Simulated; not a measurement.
## Cs3Bi2Br9 (P-3m1): converging the G0W0 gap

Aim: see how the G0W0 gap of Cs3Bi2Br9 (P-3m1) on r2SCAN moves with empty bands and screening cutoff, and what each rung costs.

Method: G0W0 on r2SCAN, plane waves, PAW.

### Step 1. Starting point

It takes space group P-3m1 (No. 164, trigonal). Conventional cell: a = 7.972 Å, b = 7.972 Å, c = 9.867 Å, α = 90.00°, β = 90.00°, γ = 120.00°. Nearest to Cs lie 12 Br at 3.96 to 4.01 Å. Cs has 12 Br at 3.99 to 4.07 Å nearest. Nearest to Bi lie 6 Br at 2.71 to 2.98 Å. Nearest to Br lie 2 Bi at 2.98 Å and 4 Cs at 3.99 to 4.01 Å. Nearest to Br lie 1 Bi at 2.71 Å and 4 Cs at 3.96 to 4.07 Å. Farther neighbours and most contacts between anions are not listed.

The cell and positions come from the Crystallography Open Database and are kept as given unless a step says otherwise. Spin-orbit coupling is left out unless a step names it. The default PAW set here is soft_2. Its files were made with PBE.

### Step 2. 173 empty bands, screening to 27 eV

G0W0 replaces the xc potential by the self-energy, built once from these orbitals. Only a window of levels is corrected, while the sums run over the empty bands that the input names.

File input.yaml:

```yaml
crystal:
  lattice:
    - [7.972, 0.0, 0.0]
    - [-3.986, 6.903954519, 0.0]
    - [0.0, 0.0, 9.867]
  atoms:
    - { symbol: Cs, position: [0.6666666667, 0.3333333333, 0.6669] }
    - { symbol: Cs, position: [0.3333333333, 0.6666666667, 0.3331] }
    - { symbol: Cs, position: [0.0, 0.0, 0.0] }
    - { symbol: Bi, position: [0.6666666667, 0.3333333333, 0.1918] }
    - { symbol: Bi, position: [0.3333333333, 0.6666666667, 0.8082] }
    - { symbol: Br, position: [0.5, 0.5, 0.0] }
    - { symbol: Br, position: [0.5, 0.0, 0.0] }
    - { symbol: Br, position: [0.0, 0.5, 0.0] }
    - { symbol: Br, position: [0.3353, 0.16765, 0.3394] }
    - { symbol: Br, position: [0.83235, 0.16765, 0.3394] }
    - { symbol: Br, position: [0.83235, 0.6647, 0.3394] }
    - { symbol: Br, position: [0.16765, 0.3353, 0.6606] }
    - { symbol: Br, position: [0.16765, 0.83235, 0.6606] }
    - { symbol: Br, position: [0.6647, 0.83235, 0.6606] }
kpoints:
  mp_grid: { grid: [3, 3, 2] }
hamiltonian:
  xc: r2scan
scf:
  occupations: { method: fixed }
gw:
  n_empty_bands: 173
  ecut_chi: 27
  qp_bands: [v4, c4]
  qp_kpoints: band_edges
  screening: { model: contour_deformation }
```

Launch:

```bash
> dft run input.yaml --threads 2 --pin off --max-ram 92160MiB --backend cuda --events-out ev --progress --plain --runs-dir out --devices 1 --max-vram 13GiB  # rebuilt from the run's record
```

Numbers of over 12 decimals in the logs are rounded to 6 here.

Log:

```text
GPUs: using 1 of 1 available (devices: 1).
Engine: dft, x86_64-unknown-linux-gnu
Pseudopotentials: kind: paw
Pseudopotential: Cs, paw, valence charge 9, recommended cutoff 500 eV (meta_gga), Cs.paw
Pseudopotential: Bi, paw, valence charge 15, recommended cutoff 500 eV (meta_gga), Bi.paw
Pseudopotential: Br, paw, valence charge 7, recommended cutoff 500 eV (meta_gga), Br.paw
Functional definition: r2SCAN
  parameter k0 = 0.174
  parameter k1 = 0.065
  parameter a1 = 4.9479
  exchange = r2scan_x(k0 = k0, k1 = k1, a1 = a1)
  correlation = r2scan_c
device memory: the entry about to start is reckoned to put 4.1 GiB on a device that reports 47.6 GiB free (of which the cap on the GPU budget leaves the run 13.0 GiB)
GPU FFT provider: cuFFT
GPU libraries: cuBLAS 13.8.2, cuFFT 12.4.0, cuSOLVER 12.3.4
Crystal: 14 atoms, lattice volume = 543.063 Å³
Basis set: ecut = 500 eV, 13781 PW (Γ), exchange–correlation on 240×240×288 points (64 copies of the dense FFT grid, shifted against one another)
Bands: 74, of which v1, the nominal top of the filled ones, is band 60 counted from 1 (59 counted from 0)
Symmetry: 12 space group operations
Space group: P-3m1 (ITA 164), of the structure as read, at distance tolerance 8.2e-5 Å
k-points: 6 of 18
Non-local potential: Cs, projectors of the file, l = 0: 3, l = 1: 2, l = 2: 2, l = 3: 2
Non-local potential: Bi, projectors of the file, l = 0: 2, l = 1: 2, l = 2: 2, l = 3: 2
Non-local potential: Br, projectors of the file, l = 0: 2, l = 1: 2, l = 2: 2
PAW form: soft (Blöchl's): semilocal exchange-correlation on the pseudo side does not see the compensation charge
PAW frozen core: Cs, regenerated for the run's functional (the file was generated under x = pbe(κ = 0.804, μ = 0.219515), c = pbe(β = 0.066725))
PAW frozen core: Bi, regenerated for the run's functional (the file was generated under x = pbe(κ = 0.804, μ = 0.219515), c = pbe(β = 0.066725))
PAW frozen core: Br, regenerated for the run's functional (the file was generated under x = pbe(κ = 0.804, μ = 0.219515), c = pbe(β = 0.066725))
PAW one-centre angular grid: Cs, 302 points (default); XC on 160 Gauss nodes
PAW one-centre angular grid: Bi, 590 points (default); XC on 160 Gauss nodes
PAW one-centre angular grid: Br, 302 points (default); XC on 160 Gauss nodes
Initial density: superposition of atomic densities (neutral atoms: chi_scale 0, normalization atom), corrected by the library's trained network
Initial wavefunctions: pseudopotential atomic-orbital guess
GPU buffer pool allocated for 259200 grid points (all kernels)
GPU transforms: local potential and band sums: pruned to the plane-wave sphere, on 60×60×72
Functional: x = r2scan, c = r2scan; τ floored in thin density (d = 2e-4 eV/Å³)
SCF iter   1: F=—  HF=-67035.522711 eV  |F-HF|=—  |Δ(HF+E_count)|=         —  Δρ=2.76e-3  dr2=9.17e-2  dr2_τ=3.51e-2  ethr=1.77e-3  ⟨swp⟩=5.2  Hψ=1562  notcnv=0  defer=62
preconditioner: auto → Resta (q_TF=auto, 2.121 Å⁻¹)  ε∞=2.9  [insulator: Δε(μ)=2.912 eV  Ē_g=11.256 eV  n_scr=96 (ndim 8)  ℏωp=15.4 eV  f_vac=0.034  ε∞_Penn≈2.9]
SCF iter   2: F=—  HF=-67035.577498 eV  |F-HF|=—  |Δ(HF+E_count)|=   5.48e-2  Δρ=1.28e-3  dr2=9.84e-3  dr2_τ=8.41e-4  ethr=7.64e-5  ⟨swp⟩=3.0  Hψ=821  notcnv=0  defer=70
SCF iter   3: F=—  HF=-67035.577410 eV  |F-HF|=—  |Δ(HF+E_count)|=   8.81e-5  Δρ=4.13e-4  dr2=1.14e-3  dr2_τ=7.36e-5  ethr=8.20e-6  ⟨swp⟩=2.0  Hψ=712  notcnv=0  defer=71
SCF iter   4: F=—  HF=-67035.577444 eV  |F-HF|=—  |Δ(HF+E_count)|=   3.41e-5  Δρ=9.92e-5  dr2=4.57e-5  dr2_τ=2.88e-6  ethr=9.52e-7  ⟨swp⟩=2.0  Hψ=688  notcnv=0  defer=70
SCF iter   5: F=—  HF=-67035.577471 eV  |F-HF|=—  |Δ(HF+E_count)|=   2.69e-5  Δρ=1.98e-5  dr2=2.29e-6  dr2_τ=1.67e-7  ethr=3.81e-8  ⟨swp⟩=2.3  Hψ=783  notcnv=0  defer=64
SCF iter   6: F=—  HF=-67035.577472 eV  |F-HF|=—  |Δ(HF+E_count)|=   1.48e-6  Δρ=5.22e-6  dr2=1.45e-7  dr2_τ=9.59e-9  ethr=1.91e-9  ⟨swp⟩=2.0  Hψ=758  notcnv=0  defer=64
SCF iter   7: F=-67035.577472 eV  HF=-67035.577472 eV  |F-HF|=4.07e-10  |Δ(HF+E_count)|=   1.35e-7  Δρ=1.21e-6  dr2=1.33e-8  dr2_τ=6.98e-10  ethr=8.33e-11  ⟨swp⟩=21.0  Hψ=3028  notcnv=0
SCF 1 converged in 7 iterations: F = -67035.577472 eV  dr2 = 1.33e-8
  greatest PAW one-centre occupation: 0.989 electrons in one spin orbital (limit 2), on the Bi atom at site 4 (counted from 0), in its partial waves of l = 2
device memory: the entry about to start is reckoned to put 4.3 GiB (of the 4.4 GiB reckoned in all, the device holds 0.2 GiB already) on a device that reports 48.3 GiB free (of which the cap on the GPU budget leaves the run 12.8 GiB)
NSCF: frozen V_eff on 6 k-points
the band table was solved once the SCF had ended and its energy, with any forces and stress, was formed, with the checks that follow a solve (1990 applications of the Hamiltonian). They found nothing against the state; the energy, forces and stress were not computed again (output.eigenvalues in the input reference)
device memory: the entry about to start is reckoned to put 2.8 GiB on a device that reports 46.6 GiB free (of which the cap on the GPU budget leaves the run 13.0 GiB)
NSCF: frozen V_eff on 6 k-points
G₀W₀ screening: q 1/6
[... further progress lines ...]
device memory: the entry about to start is reckoned to put 1.0 GiB on a device that reports 39.4 GiB free (of which the cap on the GPU budget leaves the run 13.0 GiB)
NSCF: frozen V_eff on 1 k-points
device memory: the entry about to start is reckoned to put 1.0 GiB on a device that reports 39.4 GiB free (of which the cap on the GPU budget leaves the run 13.0 GiB)
NSCF: frozen V_eff on 1 k-points
SCF converged after 7 iterations
Free energy (F): -67035.577472 eV
Harris-Foulkes:  -67035.577472 eV  (|F-HF|=4.07e-10)
Internal energy: -67035.577472 eV  (E = F + TS)
E sigma→0 (E₀):  -67035.577472 eV
Fermi energy:    2.695269 eV
--- Per-component energies (eV) ---
  E_band       = -782.392650
  E_kinetic    = 2233.156948
  E_local      = -7380.683070  (includes V_loc(G=0)·N_el)
  E_nonlocal   = 1846.184780
  E_hartree    = 2466.333834
  E_xc         = -3030.143446
  E_vxc        = -1762.364507  (∫ρ·V_xc dr)
  E_paw        = -57087.961698  (= ΣΔE_a)
  E_vpaw       = -745.740023  (= ΣTr[D̂ρ^β])
  E_aug_tail   = -0.000489  (compensation charges beyond the density's cutoff)
  E_vtau       = 94.384534  (kinetic-family band-sum trace: ∫τ·v_τ [+ j·A + Jᵃ·Aᵃ] dr)
  E_ewald      = -6082.941322
  E_core_change = 0.476989  (= ΣΔE_core)
  E_smearing   = -0.000000  (= −TS)
  E_closure    = -0.000000  (closes the sum)
  Σ components = -67035.577472   (vs F -67035.577472, Δ=0.00e0)
--- Band table (eV; the first three rows and the last of 6) ---
  k-point 0: bands = [... 56 lower, 1.8554, 1.8564, 1.9063, 2.6953, 5.5868, 6.2790, 6.2790, 7.4749, ... 10 higher]
  k-point 1: bands = [... 56 lower, 2.0375, 2.0375, 2.0401, 2.1887, 5.8059, 5.8059, 5.8407, 7.3656, ... 10 higher]
  k-point 2: bands = [... 56 lower, 1.7741, 1.8123, 2.0010, 2.5840, 6.0757, 6.2307, 6.3115, 7.3122, ... 10 higher]
  k-point 5: bands = [... 56 lower, 1.6827, 1.6827, 2.3296, 2.3296, 6.3752, 6.3752, 6.3996, 7.1100, ... 10 higher]
--- G₀W₀: contour deformation, 5 samples at zero and on the imaginary axis and 2 off it, 18 q-points, 173 empty bands' worth ---
  eigenvalues of the whole cell's RPA ε∞ on this k-mesh (on a slab, of 1 + 4πα/V) = 3.4267, 3.4267, 3.4311; static W/v taken at q = 0 is 0.291687
  bands read: the sum over 233 bands ends inside a degenerate multiplet in 2 slots, whose members it reads at an even weight; the widest, k=0: bands 233 to 234 (counted from 1) at 1/2 each
  gw.qp_kpoints: band_edges: 6 of 6 stored k-points solved, in 1 pass; an edge of the gap read off the rows below is read off those points alone
    ik  band        ε_KS         Σx   Σc(E_QP)       V_xc       Z   E_QP_lin       E_QP  E_QP is
     0    57      1.8554   -19.5961     2.9852   -16.2516  0.7843     1.4938     1.4962  root
     0    58      1.8564   -19.6062     3.0342   -16.1854  0.7830     1.4671     1.4699  root
     0    59      1.9063   -19.6070     3.0421   -16.1929  0.7773     1.5315     1.5344  root
     0    60      2.6953   -18.9022     1.8761   -17.1397  0.8057     2.8087     2.8089  root
     0    61      5.5868    -9.5728    -2.3897   -13.1473  0.8255     6.7892     6.7716  root
     0    62      6.2790   -10.7807    -2.3831   -14.5119  0.8163     7.6542     7.6271  root
     0    63      6.2790   -10.7807    -2.3831   -14.5119  0.8163     7.6542     7.6271  root
     0    64      7.4749    -9.6350    -2.7940   -13.7299  0.8069     8.8170     8.7758  root
     1    57      2.0375   -19.7874     3.0119   -16.4288  0.7829     1.6885     1.6908  root
     1    58      2.0375   -19.7874     3.0119   -16.4288  0.7829     1.6885     1.6908  root
     1    59      2.0401   -19.7864     3.0134   -16.4277  0.7822     1.6926     1.6949  root
     1    60      2.1887   -18.2097     1.8665   -16.3660  0.8041     2.2115     2.2115  root
     1    61      5.8059    -9.7830    -2.3997   -13.3933  0.8224     7.0359     7.0165  root
     1    62      5.8059    -9.7830    -2.3997   -13.3933  0.8224     7.0359     7.0165  root
     1    63      5.8407   -10.0218    -2.3954   -13.6789  0.8229     7.1235     7.1024  root
     1    64      7.3656    -9.7896    -2.7288   -13.7873  0.8088     8.6715     8.6345  root
     2    57      1.7741   -19.4366     3.0443   -15.9893  0.7783     1.3677     1.3710  root
     2    58      1.8123   -19.0319     2.5623   -16.2801  0.7872     1.6221     1.6228  root
     2    59      2.0010   -19.7157     3.0107   -16.3508  0.7822     1.6445     1.6469  root
     2    60      2.5840   -19.0254     1.9654   -17.1504  0.8040     2.6744     2.6745  root
     2    61      6.0757   -10.3056    -2.3990   -14.0004  0.8199     7.3953     7.3714  root
     2    62      6.2307   -10.5424    -2.4084   -14.2784  0.8172     7.5844     7.5581  root
     2    63      6.3115   -10.7097    -2.4295   -14.5085  0.8169     7.7095     7.6808  root
     2    64      7.3122    -9.9532    -2.7581   -14.0239  0.8058     8.6670     8.6248  root
[...]
5    57      1.6827   -19.2853     3.0521   -15.8124  0.7755     1.2581     1.2619  root
     5    58      1.6827   -19.2853     3.0521   -15.8124  0.7755     1.2581     1.2619  root
     5    59      2.3296   -19.1525     2.1299   -17.0527  0.7996     2.3597     2.3597  root
     5    60      2.3296   -19.1525     2.1299   -17.0527  0.7996     2.3597     2.3597  root
     5    61      6.3752   -10.7723    -2.4368   -14.5938  0.8161     7.7900     7.7599  root
     5    62      6.3752   -10.7723    -2.4368   -14.5938  0.8161     7.7900     7.7599  root
     5    63      6.3996   -10.7698    -2.4254   -14.5639  0.8153     7.7977     7.7684  root
     5    64      7.1100    -9.7406    -2.7340   -13.7516  0.8079     8.4235     8.3871  root
```

It took 22 s on 1 × NVIDIA H100 80GB HBM3 (shared by 6 runs) with 2 threads of AMD EPYC 7R13 (Zen 3), shared host; peak memory 2.3 GiB.

Reading the cycles: dr2 is the Hartree energy of the density residual (eV), the measure of convergence; HF is the Harris–Foulkes estimate of the energy, which meets the free energy F at convergence.

Numbers from this step:

```
bands summed                                 : 233
RPA ε∞ on this mesh (eigenvalues)            : 3.427, 3.427, 3.431
plane waves in the screening matrix          : 171
q-points in the mesh                         : 18
G0W0 gap on the mesh                         : 3.963 eV
k of the valence top                         : 0, 0, 0
k of the conduction bottom                   : 0, 0, 0
starting gap on the mesh                     : 2.892 eV
Z at the valence top                         : 0.8057
Z at the conduction bottom                   : 0.8255
least direct G0W0 gap on the computed points : 3.963 eV
```

The gap on the mesh goes from 2.89 eV to 3.96 eV, a correction of +1.07 eV. Between the two edge states, bare exchange in place of the xc potential would open the gap by 5.34 eV, and correlation takes back 4.27 eV.

### Step 3. 489 empty bands, screening to 54 eV

Another rung: the empty bands reach about as high as the screening cutoff, so the two stay in balance.

input.yaml: that of step 2 with these lines changed.

```diff
@@ -27,4 +27,4 @@
 gw:
-  n_empty_bands: 173
-  ecut_chi: 27
+  n_empty_bands: 489
+  ecut_chi: 54
   qp_bands: [v4, c4]
```

Log:

```text
GPUs: using 1 of 1 available (devices: 1).
[...]
GPU FFT provider: cuFFT
GPU libraries: cuBLAS 13.8.2, cuFFT 12.4.0, cuSOLVER 12.3.4
Crystal: 14 atoms, lattice volume = 543.063 Å³
Basis set: ecut = 500 eV, 13781 PW (Γ), exchange–correlation on 240×240×288 points (64 copies of the dense FFT grid, shifted against one another)
Bands: 74, of which v1, the nominal top of the filled ones, is band 60 counted from 1 (59 counted from 0)
Symmetry: 12 space group operations
[...]
k-points: 6 of 18
[...]
GPU buffer pool allocated for 259200 grid points (all kernels)
[...]
SCF iter   1: F=—  HF=-67035.522711 eV  |F-HF|=—  |Δ(HF+E_count)|=         —  Δρ=2.76e-3  dr2=9.17e-2  dr2_τ=3.51e-2  ethr=1.77e-3  ⟨swp⟩=5.2  Hψ=1562  notcnv=0  defer=62
[...]
SCF iter   7: F=-67035.577472 eV  HF=-67035.577472 eV  |F-HF|=4.07e-10  |Δ(HF+E_count)|=   1.35e-7  Δρ=1.21e-6  dr2=1.33e-8  dr2_τ=6.98e-10  ethr=8.33e-11  ⟨swp⟩=21.0  Hψ=3028  notcnv=0
SCF 1 converged in 7 iterations: F = -67035.577472 eV  dr2 = 1.33e-8
[...]
NSCF: frozen V_eff on 6 k-points
[...]
G₀W₀ screening: q 1/6
[... further progress lines ...]
[...]
SCF converged after 7 iterations
Free energy (F): -67035.577472 eV
[...]
Internal energy: -67035.577472 eV  (E = F + TS)
E sigma→0 (E₀):  -67035.577472 eV
Fermi energy:    2.695269 eV
[...]
--- Band table (eV; the first three rows and the last of 6) ---
  k-point 0: bands = [... 56 lower, 1.8554, 1.8564, 1.9063, 2.6953, 5.5868, 6.2790, 6.2790, 7.4749, ... 10 higher]
  k-point 1: bands = [... 56 lower, 2.0375, 2.0375, 2.0401, 2.1887, 5.8059, 5.8059, 5.8407, 7.3656, ... 10 higher]
  k-point 2: bands = [... 56 lower, 1.7741, 1.8123, 2.0010, 2.5840, 6.0757, 6.2307, 6.3115, 7.3122, ... 10 higher]
  k-point 5: bands = [... 56 lower, 1.6827, 1.6827, 2.3296, 2.3296, 6.3752, 6.3752, 6.3996, 7.1100, ... 10 higher]
[...]
0    57      1.8554   -19.5961     2.7253   -16.2516  0.7771     1.2291     1.2362  root
     0    58      1.8564   -19.6062     2.7767   -16.1854  0.7760     1.2046     1.2124  root
     0    59      1.9063   -19.6070     2.7820   -16.1929  0.7708     1.2659     1.2742  root
     0    60      2.6953   -18.9022     1.5202   -17.1397  0.7963     2.4523     2.4530  root
     0    61      5.5868    -9.5728    -2.7430   -13.1473  0.8176     6.4262     6.4183  root
     0    62      6.2790   -10.7807    -2.7680   -14.5119  0.8073     7.2548     7.2422  root
     0    63      6.2790   -10.7807    -2.7680   -14.5119  0.8073     7.2548     7.2422  root
     0    64      7.4749    -9.6350    -3.1734   -13.7299  0.7989     8.4145     8.3963  root
[...]
5    61      6.3752   -10.7723    -2.8330   -14.5938  0.8070     7.3775     7.3637  root
     5    62      6.3752   -10.7723    -2.8330   -14.5938  0.8070     7.3775     7.3637  root
     5    63      6.3996   -10.7698    -2.8161   -14.5639  0.8062     7.3912     7.3777  root
     5    64      7.1100    -9.7406    -3.1069   -13.7516  0.7999     8.0300     8.0141  root
```

Run time: 30 s. Hardware: 1 × NVIDIA H100 80GB HBM3 (shared by 6 runs) with 2 threads; peak memory 3.1 GiB.

This step gave:

- bands summed: 549
- RPA ε∞ on this mesh (eigenvalues): 3.404, 3.404, 3.408
- plane waves in the screening matrix: 491
- q-points in the mesh: 18
- G0W0 gap on the mesh: 3.965 eV
- k of the valence top: 0, 0, 0
- k of the conduction bottom: 0, 0, 0
- starting gap on the mesh: 2.892 eV
- Z at the valence top: 0.7963
- Z at the conduction bottom: 0.8176
- least direct G0W0 gap on the computed points: 3.965 eV

Against the run with 3×3×2 mesh, 173 empty bands, screening to 27 eV, the gap moves by +0.003 eV.

### Step 4. 1052 empty bands, screening to 90 eV

input.yaml: that of step 3 with these lines changed.

```diff
@@ -27,4 +27,4 @@
 gw:
-  n_empty_bands: 489
-  ecut_chi: 54
+  n_empty_bands: 1052
+  ecut_chi: 90.0
   qp_bands: [v4, c4]
```

Log:

```text
GPUs: using 1 of 1 available (devices: 1).
[...]
GPU FFT provider: cuFFT
GPU libraries: cuBLAS 13.8.2, cuFFT 12.4.0, cuSOLVER 12.3.4
Crystal: 14 atoms, lattice volume = 543.063 Å³
Basis set: ecut = 500 eV, 13781 PW (Γ), exchange–correlation on 240×240×288 points (64 copies of the dense FFT grid, shifted against one another)
Bands: 74, of which v1, the nominal top of the filled ones, is band 60 counted from 1 (59 counted from 0)
[...]
0    64      7.4749    -9.6350    -3.4095   -13.7299  0.7964     8.1695     8.1603  root
[...]
5    61      6.3752   -10.7723    -3.0928   -14.5938  0.8041     7.1110     7.1039  root
     5    62      6.3752   -10.7723    -3.0928   -14.5938  0.8041     7.1110     7.1039  root
     5    63      6.3996   -10.7698    -3.0734   -14.5639  0.8034     7.1273     7.1203  root
     5    64      7.1100    -9.7406    -3.3425   -13.7516  0.7974     7.7866     7.7785  root
[key lines of the parts left out:]
SCF converged after 7 iterations
Free energy (F): -67035.577472 eV
Fermi energy:    2.695269 eV
```

Elapsed: 65 s, on 1 × NVIDIA H100 80GB HBM3 (shared by 6 runs) with 2 threads; peak memory 5.2 GiB.

This step gave:

* bands summed: 1112
* RPA ε∞ on this mesh (eigenvalues): 3.392, 3.392, 3.398
* plane waves in the screening matrix: 1059
* G0W0 gap on the mesh: 4.025 eV
* k of the valence top: 0, 0, 0
* k of the conduction bottom: 0, 0, 0
* starting gap on the mesh: 2.892 eV
* least direct G0W0 gap on the computed points: 4.025 eV

Against the run with 3×3×2 mesh, 489 empty bands, screening to 54 eV, the gap moves by +0.06 eV.

(Continued in part 2 of 2.)

[Paths, hosts, dates, memory and timing lines, banners, echoed tables and standing remarks are left out of the program output.]

[Logs are printed without paths, hosts, clocks, repeated set-up lines and the standing remarks that a program may print on its own settings, such as how far it seeks lower states.]

[Runs of the session that timed out or met a known fault of the program may be left out.]

[Cells called generated may have been cut or substituted from an entry of the Crystallography Open Database or the Materials Project.]

[Hosts, paths, dates, database ids (printed as entryN), source tags and the programs' standing remarks are cut or masked in the printed files.]
